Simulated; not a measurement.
## Metal on semiconductor: Si/CdCl2/Ca

Aim: where the metal's Fermi level sits in the semiconductor's gap in Si/CdCl2/Ca, and what the stack passes. The semiconductor is Si diamond(111), undoped, with its far face capped by hydrogen, and the metal is Ca fcc(111), with CdCl2 1T layers between them (two layers in the relaxed core). After relaxation the nearest pair at the metal is Ca–Cl at 2.80 Å, along the normal. The common net has a side of 3.86 Å, which strains the semiconductor by -0.2 %, the layer between by +0.0 % and the metal by -1.1 %, against typed lattice constants near PBE's. The first steps treat the bulk crystals alone.

Main program and level: unnamed code; PBE+D3(BJ) DFT, plane waves, PAW files, in the first sound run; inputs show where later runs differ.

This is a report of a sequence of runs, with most program output left out.

## (1) The starting structure

It takes space group R-3m (No. 166, trigonal). The conventional cell has a = 3.860 Å, b = 3.860 Å, c = 9.488 Å, α = 90.00°, β = 90.00°, γ = 120.00°. Si has 4 Si at 2.36 to 2.37 Å nearest.

## (2) Layer spacing of the electrode, 6 atoms, electrode Si diamond(111)

The electrode is held to the junction's net and relaxed along the normal; its spacing is used for the ideal lead layers.

input.yaml

```yaml
crystal:
  lattice:
    - [3.86, 0.0, 0.0]
    - [-1.93, 3.3428580586, 0.0]
    - [0.0, 0.0, 9.4878191746]
  atoms:
    - { symbol: Si, position: [0.0, 0.0, 0.0] }
    - { symbol: Si, position: [0.0, 0.0, 0.25] }
    - { symbol: Si, position: [0.3333333333, 0.6666666667, 0.3333333333] }
    - { symbol: Si, position: [0.3333333333, 0.6666666667, 0.5833333333] }
    - { symbol: Si, position: [0.6666666667, 0.3333333333, 0.6666666667] }
    - { symbol: Si, position: [0.6666666667, 0.3333333333, 0.9166666667] }
kpoints:
  mp_grid: { grid: [12, 12, 3] }
scf:
  occupations: { method: fermi_dirac, width: 0.1 }
  max_iter: 150
hamiltonian:
  xc: pbe
  dispersion: d3bj
relax:
  f_tol: 0.01
  max_steps: 40
  cell: { fix: [a, b, angles] }
```

Command:

```bash
$ dft run input.yaml --threads 4 --pin off --max-ram 12288MiB --backend cpu --events-out ev --progress --plain --runs-dir out
```

The job ended after 7.1 s (4 threads of Arm Neoverse V1, shared host; peak memory 0.45 GiB).

The steps of the relaxation:

| step | energy less that of the first step (eV) | largest force component (eV/Å) | pressure (GPa) | volume (Å³) |
| --- | --- | --- | --- | --- |
| 1 | 0.0000 | 0.0357 | -2.08 | 122.43 |
| 2 | -0.0123 | 0.0632 | -0.98 | 120.82 |
| 3 | -0.0127 | 0.0112 | -0.96 | 120.80 |
| 4 | -0.0128 | 0.0005 | -0.97 | 120.81 |
| 5* | -0.0126 | 0.0005 | -0.97 | 120.81 |

Relaxation steps marked * repeat the geometry before them on a plane-wave basis chosen anew for their cell, so energy and pressure can jump there.

The run keeps the 36 symmetry operations that it works with, so distortions that break them were not tested.

| conventional cell, symmetrised | before | after | change |
| --- | --- | --- | --- |
| a (Å) | 3.860 | 3.860 | -0.0 % |
| b (Å) | 3.860 | 3.860 | -0.0 % |
| c (Å) | 9.488 | 9.363 | -1.3 % |
| volume (Å³/atom) | 20.40 | 20.14 | -1.3 % |

Final coordinates:

```cif
data_structure
_symmetry_space_group_name_H-M 'P 1'
_symmetry_Int_Tables_number 1
_cell_length_a 3.8600
_cell_length_b 3.8600
_cell_length_c 9.3627
_cell_angle_alpha 90.000
_cell_angle_beta 90.000
_cell_angle_gamma 120.000
_cell_volume 120.81
loop_
_atom_site_label
_atom_site_type_symbol
_atom_site_fract_x
_atom_site_fract_y
_atom_site_fract_z
_atom_site_occupancy
Si1 Si 0.00000 0.00000 0.99955 1
Si2 Si 0.00000 0.00000 0.25045 1
Si3 Si 0.33333 0.66667 0.33289 1
Si4 Si 0.33333 0.66667 0.58378 1
Si5 Si 0.66667 0.33333 0.66622 1
Si6 Si 0.66667 0.33333 0.91711 1
```

This step gave:

| Property | Result |
| --- | --- |
| free energy | -3816.7237 eV |
| Fermi energy | 6.476 eV |
| pressure | -0.9710 GPa |

The relaxation ends with a largest force component of 5.3e-4 eV/Å.

## (3) The strained electrode, 3 atoms, electrode Ca fcc(111)

System of this step: Ca. Symmetry: R-3m, No. 166, trigonal system. The conventional cell has a = 3.860 Å, b = 3.860 Å, c = 9.635 Å, α = 90.00°, β = 90.00°, γ = 120.00°. Ca has 12 Ca at 3.86 to 3.91 Å nearest.

input.yaml, the sections that differ from step 2:

```yaml
crystal:
  lattice:
    - [3.86, 0.0, 0.0]
    - [-1.93, 3.3428580586, 0.0]
    - [0.0, 0.0, 9.6350434932]
  atoms:
    - { symbol: Ca, position: [0.0, 0.0, 0.0] }
    - { symbol: Ca, position: [0.3333333333, 0.6666666667, 0.3333333333] }
    - { symbol: Ca, position: [0.6666666667, 0.3333333333, 0.6666666667] }
# kpoints, scf, hamiltonian, relax: as in step 2
```

Run time: 7.4 s. Hardware: 4 threads; peak memory 0.46 GiB; 28 s of CPU time.

Step by step:

| step | energy less that of the first step (eV) | largest force component (eV/Å) | pressure (GPa) | volume (Å³) |
| --- | --- | --- | --- | --- |
| 1 | 0.0000 | 0.0000 | -0.56 | 124.33 |
| 2 | -0.0086 | 0.0000 | -0.34 | 122.70 |
| 3 | -0.0119 | 0.0000 | -0.06 | 120.80 |
| 4 | -0.0119 | 0.0000 | -0.08 | 120.97 |
| 5* | -0.0118 | 0.0000 | -0.08 | 120.97 |

Relaxation steps marked * repeat the geometry before them on a plane-wave basis chosen anew for their cell, so energy and pressure can jump there.

The run keeps the 36 symmetry operations that it works with, so distortions that break them were not tested.

| conventional cell, symmetrised | before | after | change |
| --- | --- | --- | --- |
| a (Å) | 3.860 | 3.860 | -0.0 % |
| b (Å) | 3.860 | 3.860 | -0.0 % |
| c (Å) | 9.635 | 9.375 | -2.7 % |
| volume (Å³/atom) | 41.44 | 40.32 | -2.7 % |

The relaxed structure:

```cif
data_structure
_symmetry_space_group_name_H-M 'P 1'
_symmetry_Int_Tables_number 1
_cell_length_a 3.8600
_cell_length_b 3.8600
_cell_length_c 9.3749
_cell_angle_alpha 90.000
_cell_angle_beta 90.000
_cell_angle_gamma 120.000
_cell_volume 120.97
loop_
_atom_site_label
_atom_site_type_symbol
_atom_site_fract_x
_atom_site_fract_y
_atom_site_fract_z
_atom_site_occupancy
Ca1 Ca 0.00000 0.00000 0.00000 1
Ca2 Ca 0.33333 0.66667 0.33333 1
Ca3 Ca 0.66667 0.33333 0.66667 1
```

This step gave:

```yaml
free_energy: -5451.3520 eV
fermi_energy: 5.272 eV
pressure: -0.08356 GPa
```

The cell shrank by 2.7 % in volume.

## (4) Relaxation

System of this step: Si/CdCl2/Ca. The cell holds 18 atoms: 6 Si, 4 Cl, 2 Cd, 5 Ca and 1 H. Its edges and angles: a = 3.860 Å, b = 3.860 Å, c = 50.453 Å, α = 90.0°, β = 90.0°, γ = 120.0°. Vacuum lies along c.

The bonds at the contact set its dipole, and with it the barrier heights, so the interface is relaxed first in a short slab. The dipole correction removes the field between the unlike outer faces.

input.yaml

```yaml
crystal:
  lattice:
    - [3.86, 0.0, 0.0]
    - [-1.93, 3.3428580586, 0.0]
    - [0.0, 0.0, 50.4525890386]
  atoms:
    - { symbol: Si, position: [0.0, 0.0, 0.158564707] }
    - { symbol: Si, position: [0.33333333, 0.66666667, 0.1742358869] }
    - { symbol: Si, position: [0.33333333, 0.66666667, 0.2212494265] }
    - { symbol: Si, position: [0.66666667, 0.33333333, 0.2369206064] }
    - { symbol: Si, position: [0.66666667, 0.33333333, 0.283934146] }
    - { symbol: Si, position: [0.0, 0.0, 0.2996053259] }
    - { symbol: Cl, position: [0.0, 0.0, 0.3570850322] }
    - { symbol: Cd, position: [0.66666667, 0.33333333, 0.3852302677] }
    - { symbol: Cl, position: [0.33333333, 0.66666667, 0.4133755032] }
    - { symbol: Cl, position: [0.0, 0.0, 0.4730354742] }
    - { symbol: Cd, position: [0.66666667, 0.33333333, 0.5011807097] }
    - { symbol: Cl, position: [0.33333333, 0.66666667, 0.5293259452] }
    - { symbol: Ca, position: [0.33333333, 0.66666667, 0.5868056515] }
    - { symbol: Ca, position: [0.66666667, 0.33333333, 0.6504630619] }
    - { symbol: Ca, position: [0.0, 0.0, 0.7141204722] }
    - { symbol: Ca, position: [0.33333333, 0.66666667, 0.7777778826] }
    - { symbol: Ca, position: [0.66666667, 0.33333333, 0.841435293] }
    - { symbol: H, position: [0.0, 0.0, 0.1288338245] }
kpoints:
  mp_grid: { grid: [8, 8, 1] }
scf:
  occupations: { method: fermi_dirac, width: 0.1 }
  max_iter: 150
hamiltonian:
  xc: pbe
  dispersion: d3bj
efield:
  axis: 3
  dipole_correction: true
relax:
  f_tol: 0.04
  max_steps: 60
output:
  forces: true
```

It took 100 s on 4 threads; peak memory 1.6 GiB; 6.5 min of CPU time.

This run has no spin polarisation although its electron count is odd.

The steps of the relaxation:

| step | energy less that of the first step (eV) | largest force component (eV/Å) |
| --- | --- | --- |
| 1 | 0.0000 | 1.0354 |
| 2 | -0.2135 | 0.2590 |
| 3 | -0.2528 | 0.1417 |
| 4 | -0.2614 | 0.1029 |
| 5 | -0.2595 | 0.1973 |
| 6 | -0.2652 | 0.0347 |

Relaxation step 5 was tried and not accepted.

The run keeps the 6 symmetry operations that it works with, so distortions that break them were not tested.

The atoms that moved most (Å):

| atom | dx | dy | dz | length |
| --- | --- | --- | --- | --- |
| Cl12 | 0.000 | 0.000 | 0.367 | 0.367 |
| Si6 | 0.000 | 0.000 | -0.346 | 0.346 |
| Ca13 | 0.000 | 0.000 | 0.263 | 0.263 |
| Ca17 | 0.000 | 0.000 | -0.246 | 0.246 |
| Cl9 | 0.000 | 0.000 | 0.208 | 0.208 |
| Si5 | 0.000 | 0.000 | -0.180 | 0.180 |
| Si4 | 0.000 | 0.000 | -0.174 | 0.174 |
| Cd8 | 0.000 | 0.000 | 0.173 | 0.173 |

This step gave:

* free energy: -33750.9840 eV
* Fermi energy: 3.626 eV

The largest force component on a free atom ends at 0.035 eV/Å. At one or more of this run's solves the program warned of density in the dipole ramp over its bound, where dipole, forces and levels can be off.

## (5) T(E) from the semiconductor into the metal, atomic planes in the barrier 3, gap between the electrodes 9.32 Å

This step: PBE DFT, plane waves, PAW files; ballistic transmission by layer matching between semi-infinite leads.

System of this step: Si/CdCl2/Ca. The cell holds 25 atoms: 12 Si, 2 Cl, 1 Cd, 9 Ca and 1 H. Its edges and angles: a = 3.860 Å, b = 3.860 Å, c = 65.966 Å, α = 90.0°, β = 90.0°, γ = 120.0°. Regions: left electrode, 12 atoms (12 Si); barrier, 3 atoms (2 Cl and 1 Cd); right electrode, 9 atoms (9 Ca). Vacuum lies along c.

The semiconductor is one lead and the metal the other. The lead's open channels mark its band edges against the Fermi level.

input.yaml

```yaml
crystal:
  lattice:
    - [3.86, 0.0, 0.0]
    - [-1.93, 3.3428580586, 0.0]
    - [0.0, 0.0, 65.966089389]
  atoms:
    - { symbol: Si, position: [0.0, 0.0, 0.1288540836] }
    - { symbol: Si, position: [0.33333333, 0.66666667, 0.1405547962] }
    - { symbol: Si, position: [0.33333333, 0.66666667, 0.1761648186] }
    - { symbol: Si, position: [0.66666667, 0.33333333, 0.1878655312] }
    - { symbol: Si, position: [0.66666667, 0.33333333, 0.2234755536] }
    - { symbol: Si, position: [0.0, 0.0, 0.2351762661] }
    - { symbol: Si, position: [0.0, 0.0, 0.2707862886] }
    - { symbol: Si, position: [0.33333333, 0.66666667, 0.2824870011] }
[... 13 atom lines left out ...]
    - { symbol: Ca, position: [0.33333333, 0.66666667, 0.7991404347] }
    - { symbol: Ca, position: [0.66666667, 0.33333333, 0.8465126535] }
    - { symbol: Ca, position: [0.0, 0.0, 0.8938848723] }
    - { symbol: H, position: [0.0, 0.0, 0.1061151277] }
kpoints:
  mp_grid: { grid: [8, 8, 1] }
scf:
  occupations: { method: fermi_dirac, width: 0.1 }
  max_iter: 150
hamiltonian:
  xc: pbe
efield:
  axis: 3
  dipole_correction: true
output:
  transmission:
    kmesh: [12, 12]
    e_range: [-2.5, 2.5]
    de: 0.05
    leads: [[4, 6], [20, 21]]
  dos: { projected: true, e_range: [-6, 5], de: 0.05 }
  write_potential: true
  write_density: true
  volumetric_format: npy
  elf: true
```

Wall time 3.5 min (4 threads); peak memory 2.6 GiB.

This step gave:

```yaml
free_energy: -34412.4424 eV
fermi_energy: 4.026 eV
level_to_which_the_leads_are_filled: 0 eV from the Fermi level
transmission_at_the_fermi_level_a_spin_zone_mean: 0
channels_of_the_lower_lead: 0
channels_of_the_upper_lead: 1.111
potential_step_in_the_lower_lead: 7.2 meV
potential_step_in_the_upper_lead: 7.6 meV
```

One spin. Table of transmission, zone mean by energy, zero at the Fermi level:

energy (eV), transmission, zone mean and a bar:
```
   -2.400     0.0027 #
   -2.200     0.0029 #
   -2.000     0.0030 #
   -1.800     0.0033 #
   -1.600     0.0035 #
   -1.400     0.0039 #
   -1.200     0.0045 ##
   -1.000     0.0041 #
   -0.800     0.0022 #
   -0.600     0.0003 
   -0.400     0.0000 
   -0.200     0.0000 
    0.000     0.0000 
    0.200     0.0000 
    0.400     0.0010 
    0.500     0.0083 ###
    0.600     0.0049 ##
    0.800     0.0004 
    1.000     0.0034 #
    1.200     0.0208 ########
    1.400     0.0482 #################
    1.450     0.0830 ##############################
    1.600     0.0111 ####
    1.800     0.0054 ##
    2.000     0.0056 ##
    2.200     0.0061 ##
    2.400     0.0087 ###
```

One spin. Table of open channels, zone mean by energy, zero at the Fermi level:

| energy (eV) | lower lead | upper lead |
| --- | --- | --- |
| -2.400 | 1.67 | 0.424 |
| -2.200 | 1.63 | 0.507 |
| -2.000 | 1.59 | 0.590 |
| -1.800 | 1.47 | 0.590 |
| -1.600 | 1.34 | 0.632 |
| -1.400 | 1.02 | 0.757 |
| -1.200 | 0.729 | 0.840 |
| -1.000 | 0.562 | 0.861 |
| -0.800 | 0.354 | 0.896 |
| -0.600 | 0.271 | 0.896 |
| -0.400 | 0.146 | 0.833 |
| -0.200 | 0.00694 | 0.667 |
| 0.000 | 0 | 1.11 |
| 0.200 | 0 | 0.778 |
| 0.400 | 0.0417 | 1.07 |
| 0.600 | 0.208 | 1.38 |
| 0.800 | 0.333 | 1.05 |
| 1.000 | 0.583 | 1.30 |
| 1.200 | 0.840 | 1.11 |
| 1.400 | 1.07 | 1.07 |
| 1.600 | 1.40 | 0.944 |
| 1.800 | 1.74 | 0.903 |
| 2.000 | 2.11 | 0.778 |
| 2.200 | 2.15 | 0.611 |
| 2.400 | 2.08 | 0.556 |

Projected DOS an atom over height of the atomic layer and energy from the Fermi level. Layers: H Si Si Si Si Si Si Si Si Si Si Si Si Cl Cd Cl Ca Ca Ca Ca Ca Ca Ca Ca Ca; projections on atoms miss part of the total, and the computed bands can run out at the top of the range; a column is the mean of 2 neighbouring layers, the last of those left over.

Ten even steps from '0' (0.00 states/eV) to '9' (2.59 states/eV), each cell a mean:
```
0000000000000
0000001200000
0000001300000
0000002100000
0000003011111
0000000012222
0000000022222
0111100022222
0122110011111
1222221011111
1222221011111
1212221001101
1333231000111
1221220000000
1222220000000
1212221000000
2222114100000
1110009500000
0000002300000
0000003400000
0000003500000
0000002300000
```
Columns: height of the atomic layer (Å) from 7.75 to 59.0 (not evenly spaced); rows upwards: energy from the Fermi level (eV) from -6 to 1.2.

Electrostatic potential energy in the ca plane at fractional y = 0.000, with atoms of Si and Cl and Ca and H within 0.2 Å of it. With pseudopotentials it is smooth inside the atoms' cores, unlike the true potential.

Ten even steps from '0' (-42 eV) to '9' (8 eV), each cell a mean:
```
99999999999999999974650003799999999999986100
99999999999999999999974247899999999999998633
99999999999999999999998888999999999999999888
99999999999999999999999988899998888999998899
99999999999999999999999988899998888899988899
99999999999999999999999988899998888899988899
99999999999999999999999888999999888999998888
99999999999999999999987668999999999999998766
99999999999999999997862015899999999999997300
99999999999999999950450002799999999999986000
```
Columns run along c (16.0 Å, from fractional 0.00 to 0.24 of the cell; values clipped at the 3rd and 97th percentile), rows up along a (3.9 Å). Atoms in or near the plane, at fractional coordinates: Si at (0.13, 0.00), Si at (0.24, 0.00), H at (0.11, 0.00).

ELF in the ca plane at fractional y = 0.000, with atoms of Si and Cl and Ca and H within 0.2 Å of it. It is the smooth field of the valence electrons, not physical close to the nuclei.

Ten even steps from '0' (0.00 × 1e-1) to '9' (9.99 × 1e-1), each cell a mean:
```
00000000000002699999994234520000000000135432
00000000000000379999974577630001221100147765
00000000000000025776445788631124565311247887
00000000000000000011114677532346888632346775
00000000000000000000013555433457998743344553
00000000000000000000013566433357998643345664
00000000000000001333225788632235777422247886
00000000000000158998755788631012343210147886
00000000000001589999984356520000110000146643
00000000000002799999994323420000000000134233
```
Columns run along c (16.0 Å, from fractional 0.00 to 0.24 of the cell), rows up along a (3.9 Å). Atoms in or near the plane, at fractional coordinates: Si at (0.13, 0.00), Si at (0.24, 0.00), H at (0.11, 0.00).

Valence density in the ca plane at fractional y = 0.000, with atoms of Si and Cl and Ca and H within 0.2 Å of it. It is the smooth field of the valence electrons, not physical close to the nuclei.

Values in e/Å³, 6 rows by 16 columns, each cell a mean:
```
0.3 0.2 0.3 1.4 0.8 0.1 0.0 0.0 0.0 0.1 0.1 0.1 0.1 0.1 0.2 3.3
0.3 0.1 0.1 0.4 0.3 0.1 0.1 0.1 0.0 0.1 0.1 0.1 0.1 0.1 0.1 0.3
0.2 0.0 0.0 0.1 0.2 0.2 0.3 0.2 0.0 0.1 0.1 0.1 0.1 0.1 0.1 0.1
0.2 0.0 0.0 0.1 0.2 0.2 0.2 0.1 0.0 0.1 0.1 0.1 0.1 0.1 0.1 0.1
0.3 0.1 0.1 0.8 0.4 0.1 0.1 0.0 0.0 0.1 0.1 0.1 0.1 0.1 0.1 0.8
0.2 0.2 0.4 1.2 0.9 0.1 0.0 0.0 0.0 0.1 0.1 0.1 0.1 0.1 0.2 4.4
```
Columns run along c (16.0 Å, from fractional 0.37 to 0.62 of the cell), rows up along a (3.9 Å). Atoms in or near the plane, at fractional coordinates: Si at (0.38, 0.00), Cl at (0.43, 0.00), Ca at (0.61, 0.00).

The semiconductor's channels close between -0.20 and +0.35 eV. In the worse lead the potential repeats within 7.6 meV, which the program lets pass. At one or more of this run's solves the program warned of density in the dipole ramp over its bound, where dipole, forces and levels can be off.

(Continued in part 2 of 3.)

[Logs are printed without paths, hosts, clocks, repeated set-up lines and the standing remarks that a program may print on its own settings, such as how far it seeks lower states.]

[Hosts, paths, dates, database ids (printed as entryN), source tags and the programs' standing remarks are cut or masked in the printed files.]
